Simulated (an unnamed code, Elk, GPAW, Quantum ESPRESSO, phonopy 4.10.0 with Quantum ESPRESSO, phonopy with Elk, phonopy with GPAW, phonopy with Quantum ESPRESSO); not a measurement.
# Mg2B (Fm-3m): frozen phonons in the unit cell

Aim: the zone-centre modes of Mg2B (Fm-3m) from the forces on displaced atoms, in more than one program.

Program: Quantum ESPRESSO 7.5. Level of theory: DFT LDA, plane waves, GBRV ultrasoft pseudopotentials (first level). Results are calculated unless marked as measured.

The structure was built from a prototype and need not be the compound's stable phase.

### 1. The structure

Symmetry: Fm-3m, No. 225, cubic system. Conventional cell: a = 6.040 Å, b = 6.040 Å, c = 6.040 Å, α = 90.00°, β = 90.00°, γ = 90.00°. Mg has 4 B at 2.62 Å nearest. Nearest to B lie 8 Mg at 2.62 Å. Farther neighbours are not listed.

### 2. A first look

A cheap run with smearing and empty bands tells whether the crystal has a gap, which sets the smearing width and the k meshes later on.

This step: DFT LDA, scalar-relativistic, plane waves, PAW; PAW set soft_1 (unnamed code).

input.yaml

```yaml
crystal:
  lattice:
    - [0.0, 3.02013, 3.02013]
    - [3.02013, 0.0, 3.02013]
    - [3.02013, 3.02013, 0.0]
  atoms:
    - { symbol: Mg, position: [0.25, 0.25, 0.25] }
    - { symbol: Mg, position: [0.75, 0.75, 0.75] }
    - { symbol: B, position: [0.0, 0.0, 0.0] }
kpoints:
  mp_grid: { grid: [6, 6, 6] }
hamiltonian:
  xc: lda
  pseudopotentials: { kind: paw, paw: { folder: soft_1 }, xc_functional: pbe }
scf:
  occupations: { method: gaussian, width: 0.1 }
output:
  forces: true
  stress: true
  eigenvalues: true
```

On the command line:

```bash
$ dft run input.yaml --threads 2 --pin off --max-ram 5120MiB --backend cpu --events-out ev --progress --plain --runs-dir out
```

Numbers of over 12 decimals in the logs are rounded to 6 here.

What it wrote:

```text
Engine: dft, x86_64-unknown-linux-gnu
Pseudopotentials: kind: paw
Pseudopotential: Mg, paw, valence charge 10, recommended cutoff 420 eV (normal), soft_1/Mg.paw
Pseudopotential: B, paw, valence charge 3, recommended cutoff 420 eV (normal), soft_1/B.paw
Functional definition: SPW92
  exchange = slater_x
  correlation = pw_c
Crystal: 3 atoms, lattice volume = 55.094 Å³
Basis set: ecut = 420 eV, 1067 PW (Γ)
Bands: 16, of which v1, the nominal top of the filled ones, is band 12 counted from 1 (11 counted from 0)
Symmetry: 48 space group operations
Space group: Fm-3m (ITA 225), of the structure as read, at distance tolerance 3.8e-5 Å
k-points: 16 of 216
Non-local potential: Mg, projectors of the file, l = 0: 3, l = 1: 2, l = 2: 1
Non-local potential: B, projectors of the file, l = 0: 2, l = 1: 2, l = 2: 1
PAW form: soft (Blöchl's): semilocal exchange-correlation on the pseudo side does not see the compensation charge
[...]
E_ewald      = -1516.683542
  E_core_change = 0.346793  (= ΣΔE_core)
  E_smearing   = -0.012137  (= −TS)
  E_closure    = -0.000000  (closes the sum)
  Σ components = -3951.647569   (vs F -3951.647569, Δ=0.00e0)
--- Forces (eV/Å), atoms counted from 1 ---
  atom   1  Mg    -0.00000000     0.00000000    -0.00000000
  atom   2  Mg    -0.00000000     0.00000000    -0.00000000
  atom   3  B     -0.00000000     0.00000000     0.00000000
  max |Σ_I F_I| component: 4.39e-17 eV/Å
--- Stress (GPa, compression-positive) ---
       -9.161072      -0.000000      -0.000000
       -0.000000      -9.161072       0.000000
       -0.000000       0.000000      -9.161072
  P = ⅓ Tr σ = -9.1611 GPa (-91.611 kbar)
--- Band table (eV; the first three rows and the last of 16) ---
  k-point 0: bands = [... 8 lower, -3.1100, 5.7201, 5.7201, 5.7201, 7.5901, 9.4456, 9.4456, 9.4456]
  k-point 1: bands = [... 8 lower, -2.8245, 4.1928, 5.5315, 5.5315, 8.0995, 9.7614, 9.7761, 9.7761]
  k-point 2: bands = [... 8 lower, -2.0339, 2.0997, 5.2468, 5.2468, 7.8139, 9.4663, 9.4663, 10.6040]
  k-point 15: bands = [... 8 lower, -0.5860, 1.7768, 2.9056, 3.2516, 7.5458, 8.7415, 11.0463, 11.6223]
[key lines of the parts left out:]
SCF converged after 7 iterations
Free energy (F): -3951.647569 eV
Fermi energy:    4.753276 eV
```

The job ended after 1.3 s (2 threads of AMD EPYC 7R13 (Zen 3), shared host; peak memory 0.3 GiB).

Worked out from the results:

* pressure: -9.161 GPa
* volume per atom: 18.36 Å³
* gap on the k-mesh: 0 eV

No gap opens on this mesh, so smearing is kept; the start stands at -9.2 GPa.

### 3. The level's own cell, Quantum ESPRESSO LDA

A level has its own equilibrium cell, which is sought here; levels that aren't relaxed below take the first one's cell. Plane waves with GBRV ultrasoft potentials: the basis doesn't move with the atoms and converges with the cutoff.

This step: DFT LDA, plane waves, GBRV ultrasoft pseudopotentials (Quantum ESPRESSO 7.5).

relax.py

```python
import os
import numpy as np
from ase.io import read, write
from ase.calculators.espresso import Espresso, EspressoProfile
from ase.constraints import FixSymmetry
from ase.optimize import BFGS
from ase.filters import FrechetCellFilter

def calculator(label):
    return Espresso(profile=EspressoProfile(command='mpirun -n 2 pw.x -nk 2', pseudo_dir=os.path.abspath('pseudo')), directory=label,
                    pseudopotentials={'Mg': 'Mg.upf', 'B': 'B.upf'}, kpts=(12, 12, 12),
                    input_data=dict(ecutwfc=61.0, ecutrho=366.0, occupations='smearing', smearing='fd', degauss=0.00735, conv_thr=1e-10,
                                    mixing_beta=0.7, electron_maxstep=200, tprnfor=True, tstress=True))

atoms = read('POSCAR')
atoms.set_constraint(FixSymmetry(atoms, symprec=1e-3))
atoms.calc = calculator('relax')
opt = BFGS(FrechetCellFilter(atoms), trajectory='relax.traj')
if not opt.run(fmax=0.002, steps=80):
    raise RuntimeError('relaxation not converged')
print('cell', atoms.cell.cellpar().round(4), 'volume per atom', round(atoms.get_volume() / len(atoms), 4))
```

POSCAR

```
Mg B 
 1.0000000000000000
     0.0000000000000000    3.0201300000000000    3.0201300000000000
     3.0201300000000000    0.0000000000000000    3.0201300000000000
     3.0201300000000000    3.0201300000000000    0.0000000000000000
 Mg  B  
   2   1
Direct
  0.2500000000000000  0.2500000000000000  0.2500000000000000
  0.7500000000000000  0.7500000000000000  0.7500000000000000
  0.0000000000000000  0.0000000000000000 -0.0000000000000000
```

On the command line:

```bash
$ python relax.py
```

What it wrote:

```text
[clock times left out]
Step          Energy          fmax
BFGS:    0    -3488.657494        1.058446
BFGS:    1    -3488.703671        0.983469
BFGS:    2    -3488.942713        0.252910
BFGS:    3    -3488.955935        0.040299
BFGS:    4    -3488.956221        0.001312
cell [ 4.0244  4.0244  4.0244 60.     60.     60.    ] volume per atom 15.3632
```

Relaxation path:

| step | energy less that of the first step (eV) | volume (Å³) |
| --- | --- | --- |
| 1 | 0.0000 | 55.09 |
| 2 | -0.0462 | 54.27 |
| 3 | -0.2852 | 44.50 |
| 4 | -0.2984 | 46.35 |
| 5 | -0.2987 | 46.09 |

```csv
"conventional cell, symmetrised",before,after,change
a (Å),6.040,5.691,-5.8 %
b (Å),6.040,5.691,-5.8 %
c (Å),6.040,5.691,-5.8 %
volume (Å³/atom),18.36,15.36,-16.3 %
```

The relaxed structure:

```
CELL_PARAMETERS angstrom
0.00000 2.84571 2.84571
2.84571 0.00000 2.84571
2.84571 2.84571 0.00000
ATOMIC_POSITIONS crystal
Mg 0.25000 0.25000 0.25000
Mg 0.75000 0.75000 0.75000
B 0.00000 0.00000 0.00000
```

Numbers from this step:

| Quantity | Value |
| --- | --- |
| volume per atom | 15.36 Å³ |

The cutoff is raised for this step, since the stress converges more slowly than the forces and a low one would shrink the cell.

### 4. Displaced cells, Quantum ESPRESSO LDA (own cell)

At the zone centre all cells move alike, so single atoms of the unit cell are moved, by 0.03 Å along the few directions that symmetry leaves unlike.

forces.py

```python
import os
import numpy as np
from ase.io import read, write
from ase.calculators.espresso import Espresso, EspressoProfile
from glob import glob

def calculator(label):
    return Espresso(profile=EspressoProfile(command='mpirun -n 2 pw.x -nk 2', pseudo_dir=os.path.abspath('pseudo')), directory=label,
                    pseudopotentials={'Mg': 'Mg.upf', 'B': 'B.upf'}, kpts=(12, 12, 12),
                    input_data=dict(ecutwfc=45.0, ecutrho=270.0, occupations='smearing', smearing='fd', degauss=0.00735, conv_thr=1e-10,
                                    mixing_beta=0.7, electron_maxstep=200, tprnfor=True, tstress=False))

forces = []
for name in sorted(glob('POSCAR-*')):
    atoms = read(name, format='vasp')
    atoms.calc = calculator(name.replace('POSCAR', 'disp'))
    forces.append(atoms.get_forces())
    print(name, 'energy', round(atoms.get_potential_energy(), 6), 'eV  largest force', round(float(abs(forces[-1]).max()), 5), 'eV/A', flush=True)
np.save('forces.npy', np.array(forces))
```

POSCAR

```
Mg B 
 1.0000000000000000
     0.0000000000000000    2.8457112000000011    2.8457112000000020
     2.8457112000000016    0.0000000000000000    2.8457112000000016
     2.8457112000000016    2.8457112000000016    0.0000000000000000
 Mg  B  
   2   1
Direct
  0.2500000000000000  0.2500000000000001  0.2500000000000000
  0.7500000000000001  0.7500000000000000  0.7499999999999999
  0.0000000000000000  0.0000000000000000  0.0000000000000000
```

displace.py

```python
import phonopy
from phonopy.interface.calculator import read_crystal_structure, write_supercells_with_displacements

cell, info = read_crystal_structure('POSCAR', interface_mode='vasp')
ph = phonopy.Phonopy(cell, supercell_matrix=[1, 1, 1], primitive_matrix='P')
ph.generate_displacements(distance=0.03)
write_supercells_with_displacements('vasp', ph.supercell, ph.supercells_with_displacements)
ph.save('phonopy_disp.yaml')
print(len(ph.supercells_with_displacements), 'displaced supercells of', len(ph.supercell), 'atoms')
```

On the command line:

```bash
$ python displace.py
$ python forces.py
```

What it wrote:

```text
POSCAR-001 energy -3488.944965 eV  largest force 0.11757 eV/A
POSCAR-002 energy -3488.945077 eV  largest force 0.11307 eV/A
```

The largest force component is 0.12 eV/Å. The forces are taken at 45 Ry, well under the cutoff of the relaxation, so they carry a larger basis error.

### 5. From forces to phonons, Quantum ESPRESSO LDA (own cell)

Forces over shifts give the constants, symmetry fills in the rest, and the drift of the forces is removed so that the acoustic modes vanish at Γ.

phonons.py

```python
import numpy as np
import phonopy

ph = phonopy.load('phonopy_disp.yaml', produce_fc=False, is_nac=False)
f = np.load('forces.npy')
ph.forces = f - f.mean(axis=1, keepdims=True)
ph.produce_force_constants()
ph.symmetrize_force_constants()
ph.run_qpoints([[0, 0, 0]])
print('THz', np.round(ph.qpoints.frequencies[0], 3))
ph.set_irreps([0, 0, 0], degeneracy_tolerance=0.05)
ph.show_irreps()
```

On the command line:

```bash
$ python phonons.py
```

What it wrote:

```text
THz [ 0.     0.     0.     9.2    9.2    9.2   12.138 12.138 12.138]

-------------------------------
  Irreducible representations
-------------------------------
q-point: [0. 0. 0.]
Point group: m-3m
Point group at q-point: m-3m

Original rotation matrices:

     1         2         3         4         5         6
 --------  --------  --------  --------  --------  --------
  1  0  0  -1  0  0   1  1  1  -1 -1 -1   0  1  0   0 -1  0
  0  1  0   0 -1  0   0  0 -1   0  0  1   1  0  0  -1  0  0
  0  0  1   0  0 -1  -1  0  0   1  0  0  -1 -1 -1   1  1  1

     7         8         9        10        11        12
 --------  --------  --------  --------  --------  --------
  0  0 -1   0  0  1  -1 -1 -1   1  1  1   0 -1  0   0  1  0
  1  1  1  -1 -1 -1   0  0  1   0  0 -1  -1  0  0   1  0  0
  0 -1  0   0  1  0   0  1  0   0 -1  0   0  0 -1   0  0  1

    13        14        15        16        17        18
 --------  --------  --------  --------  --------  --------
  0  0  1   0  0 -1  -1  0  0   1  0  0   0  0  1   0  0 -1
 -1 -1 -1   1  1  1   0 -1  0   0  1  0   1  0  0  -1  0  0
  1  0  0  -1  0  0   1  1  1  -1 -1 -1   0  1  0   0 -1  0

    19        20        21        22        23        24
 --------  --------  --------  --------  --------  --------
 -1  0  0   1  0  0  -1 -1 -1   1  1  1   0 -1  0   0  1  0
  1  1  1  -1 -1 -1   0  1  0   0 -1  0   0  0 -1   0  0  1
  0  0 -1   0  0  1   1  0  0  -1  0  0   1  1  1  -1 -1 -1

    25        26        27        28        29        30
 --------  --------  --------  --------  --------  --------
  0  1  0   0 -1  0   0  0 -1   0  0  1   1  0  0  -1  0  0
 -1 -1 -1   1  1  1   0 -1  0   0  1  0   0  0  1   0  0 -1
  0  0  1   0  0 -1  -1  0  0   1  0  0  -1 -1 -1   1  1  1

    31        32        33        34        35        36
 --------  --------  --------  --------  --------  --------
  1  1  1  -1 -1 -1   0  1  0   0 -1  0   0  0 -1   0  0  1
[...]
37        38        39        40        41        42
 --------  --------  --------  --------  --------  --------
[...]
43        44        45        46        47        48
 --------  --------  --------  --------  --------  --------
[...]
Transformation matrix:

 0.000  0.500  0.500
 0.500  0.000  0.500
 0.500  0.500  0.000

Rotation matrices after transformation matrix:

     E         i        C4        S4       C4^2       sgh
 --------  --------  --------  --------  --------  --------
[...]
C4        S4       C4^2       sgh       C2        sgd
 --------  --------  --------  --------  --------  --------
[...]
C4^2       sgh       C2        sgd       C3        S6
 --------  --------  --------  --------  --------  --------
[...]
C2        sgd       C3        S6        C4        S4
 --------  --------  --------  --------  --------  --------
[...]
C3        S6        C2        sgd       C3        S6
 --------  --------  --------  --------  --------  --------
[...]
C4        S4        C3        S6        C4        S4
 --------  --------  --------  --------  --------  --------
[...]
0  1  0   0 -1  0   0  0  1   0  0 -1   0  0  1   0  0 -1
  1  0  0  -1  0  0   1  0  0  -1  0  0   0 -1  0   0  1  0

    C3        S6        C2        sgd       C3        S6
 --------  --------  --------  --------  --------  --------
  0 -1  0   0  1  0  -1  0  0   1  0  0   0 -1  0   0  1  0
  0  0  1   0  0 -1   0  0  1   0  0 -1   0  0 -1   0  0  1
 -1  0  0   1  0  0   0  1  0   0 -1  0   1  0  0  -1  0  0

    C2        sgd       C3        S6        C4        S4
 --------  --------  --------  --------  --------  --------
 -1  0  0   1  0  0   0  1  0   0 -1  0   1  0  0  -1  0  0
  0  0 -1   0  0  1   0  0 -1   0  0  1   0  0 -1   0  0  1
  0 -1  0   0  1  0  -1  0  0   1  0  0   0  1  0   0 -1  0

Character table:

  1 (  -0.000): T1u
    ( 3,   0.0) ( 3, 180.0) ( 1,   0.0) ( 1, 180.0) ( 1, 180.0) ( 1,   0.0)
    ( 1,   0.0) ( 1, 180.0) ( 1, 180.0) ( 1,   0.0) ( 1, 180.0) ( 1,   0.0)
    ( 1, 180.0) ( 1,   0.0) ( 1, 180.0) ( 1,   0.0) ( 0,   0.0) ( 0,   0.0)
    ( 1, 180.0) ( 1,   0.0) ( 0,   0.0) ( 0,   0.0) ( 1,   0.0) ( 1, 180.0)
    ( 0,   0.0) ( 0,   0.0) ( 1, 180.0) ( 1,   0.0) ( 0,   0.0) ( 0,   0.0)
    ( 1,   0.0) ( 1, 180.0) ( 0,   0.0) ( 0,   0.0) ( 1,   0.0) ( 1, 180.0)
    ( 0,   0.0) ( 0,   0.0) ( 1, 180.0) ( 1,   0.0) ( 0,   0.0) ( 0,   0.0)
    ( 1, 180.0) ( 1,   0.0) ( 0,   0.0) ( 0,   0.0) ( 1,   0.0) ( 1, 180.0)

  4 (   9.200): T2g
    ( 3,   0.0) ( 3,   0.0) ( 1, 180.0) ( 1, 180.0) ( 1, 180.0) ( 1, 180.0)
    ( 1, 180.0) ( 1, 180.0) ( 1, 180.0) ( 1, 180.0) ( 1,   0.0) ( 1,   0.0)
    ( 1, 180.0) ( 1, 180.0) ( 1,   0.0) ( 1,   0.0) ( 0,   0.0) ( 0,   0.0)
    ( 1,   0.0) ( 1,   0.0) ( 0,   0.0) ( 0,   0.0) ( 1, 180.0) ( 1, 180.0)
    ( 0,   0.0) ( 0,   0.0) ( 1,   0.0) ( 1,   0.0) ( 0,   0.0) ( 0,   0.0)
    ( 1, 180.0) ( 1, 180.0) ( 0,   0.0) ( 0,   0.0) ( 1, 180.0) ( 1, 180.0)
    ( 0,   0.0) ( 0,   0.0) ( 1,   0.0) ( 1,   0.0) ( 0,   0.0) ( 0,   0.0)
    ( 1,   0.0) ( 1,   0.0) ( 0,   0.0) ( 0,   0.0) ( 1, 180.0) ( 1, 180.0)

  7 (  12.138): T1u
    ( 3,   0.0) ( 3, 180.0) ( 1,   0.0) ( 1, 180.0) ( 1, 180.0) ( 1,   0.0)
    ( 1,   0.0) ( 1, 180.0) ( 1, 180.0) ( 1,   0.0) ( 1, 180.0) ( 1,   0.0)
    ( 1, 180.0) ( 1,   0.0) ( 1, 180.0) ( 1,   0.0) ( 0,   0.0) ( 0,   0.0)
    ( 1, 180.0) ( 1,   0.0) ( 0,   0.0) ( 0,   0.0) ( 1,   0.0) ( 1, 180.0)
    ( 0,   0.0) ( 0,   0.0) ( 1, 180.0) ( 1,   0.0) ( 0,   0.0) ( 0,   0.0)
    ( 1,   0.0) ( 1, 180.0) ( 0,   0.0) ( 0,   0.0) ( 1,   0.0) ( 1, 180.0)
    ( 0,   0.0) ( 0,   0.0) ( 1, 180.0) ( 1,   0.0) ( 0,   0.0) ( 0,   0.0)
    ( 1, 180.0) ( 1,   0.0) ( 0,   0.0) ( 0,   0.0) ( 1,   0.0) ( 1, 180.0)
```

Numbers from this step:

* highest optical zone-centre mode (no LO-TO term): 404.9 cm⁻¹
* lowest optical zone-centre mode: 306.9 cm⁻¹

No LO-TO term; unit eigenvectors of the mass-weighted matrix. The modes at Γ (shares of kinetic energy by element, %):

```csv
mode,frequency (cm⁻¹),symmetry,Mg %,B %
1,0.0,T1u,82,18
2,0.0,T1u,82,18
3,0.0,T1u,82,18
4,306.9,T2g,100,0
5,306.9,T2g,100,0
6,306.9,T2g,100,0
7,404.9,T1u,18,82
8,404.9,T1u,18,82
9,404.9,T1u,18,82
```

Displacements in mode 5 (306.9 cm⁻¹), the largest set to 1:
```
Mg1  0.00 -1.00 -0.19
Mg2  0.00  1.00  0.19
B3   0.00  0.00  0.00
```

Displacements in mode 9 (404.9 cm⁻¹), the largest set to 1:
```
Mg1  0.00 -0.22 -0.06
Mg2  0.00 -0.22 -0.06
B3   0.00  1.00  0.26
```

The lowest optical mode at Γ lies at 307 cm⁻¹.

### 6. Displaced cells, GPAW LDA

Plane waves don't move with the atoms and converge with the cutoff; the PAW setups add fixed atomic parts.

This step: DFT LDA, scalar-relativistic, plane waves, GPAW PAW setups (GPAW 26.7.0).

forces.py

```python
import os
import numpy as np
from ase.io import read, write
from gpaw import GPAW, PW, FermiDirac
from glob import glob
from ase.parallel import parprint, world

def calculator(label):
    return GPAW(mode=PW(650), xc='LDA', kpts={'size': (12, 12, 12), 'gamma': True}, occupations=FermiDirac(0.1),
                convergence={'forces': 1e-4, 'density': 1e-7}, maxiter=200, txt=label + '.txt')

forces = []
for name in sorted(glob('POSCAR-*')):
    atoms = read(name, format='vasp')
    atoms.calc = calculator(name.replace('POSCAR', 'disp'))
    forces.append(atoms.get_forces())
    parprint(name, 'energy', round(atoms.get_potential_energy(), 6), 'eV  largest force', round(float(abs(forces[-1]).max()), 5), 'eV/A', flush=True)
if world.rank == 0:
    np.save('forces.npy', np.array(forces))
```

POSCAR is that of step 4.

displace.py is that of step 4.

On the command line:

```bash
$ python displace.py
$ mpirun -n 2 gpaw python forces.py
```

What it wrote:

```text
POSCAR-001 energy -10.223481 eV  largest force 0.11705 eV/A
POSCAR-002 energy -10.223568 eV  largest force 0.11246 eV/A
```

Numbers from this step:

* net force left over, by displaced cell: 0, 0 eV/Å

The largest force component is 0.12 eV/Å.

[end of part 1 of 2]

[Host names and launcher messages were left out of these logs when they were recorded.]

[Logs are printed without paths, hosts, clocks, repeated set-up lines and the standing remarks that a program may print on its own settings, such as how far it seeks lower states.]

[Hosts, paths, dates, database ids (printed as entryN), source tags and the programs' standing remarks are cut or masked in the printed files.]
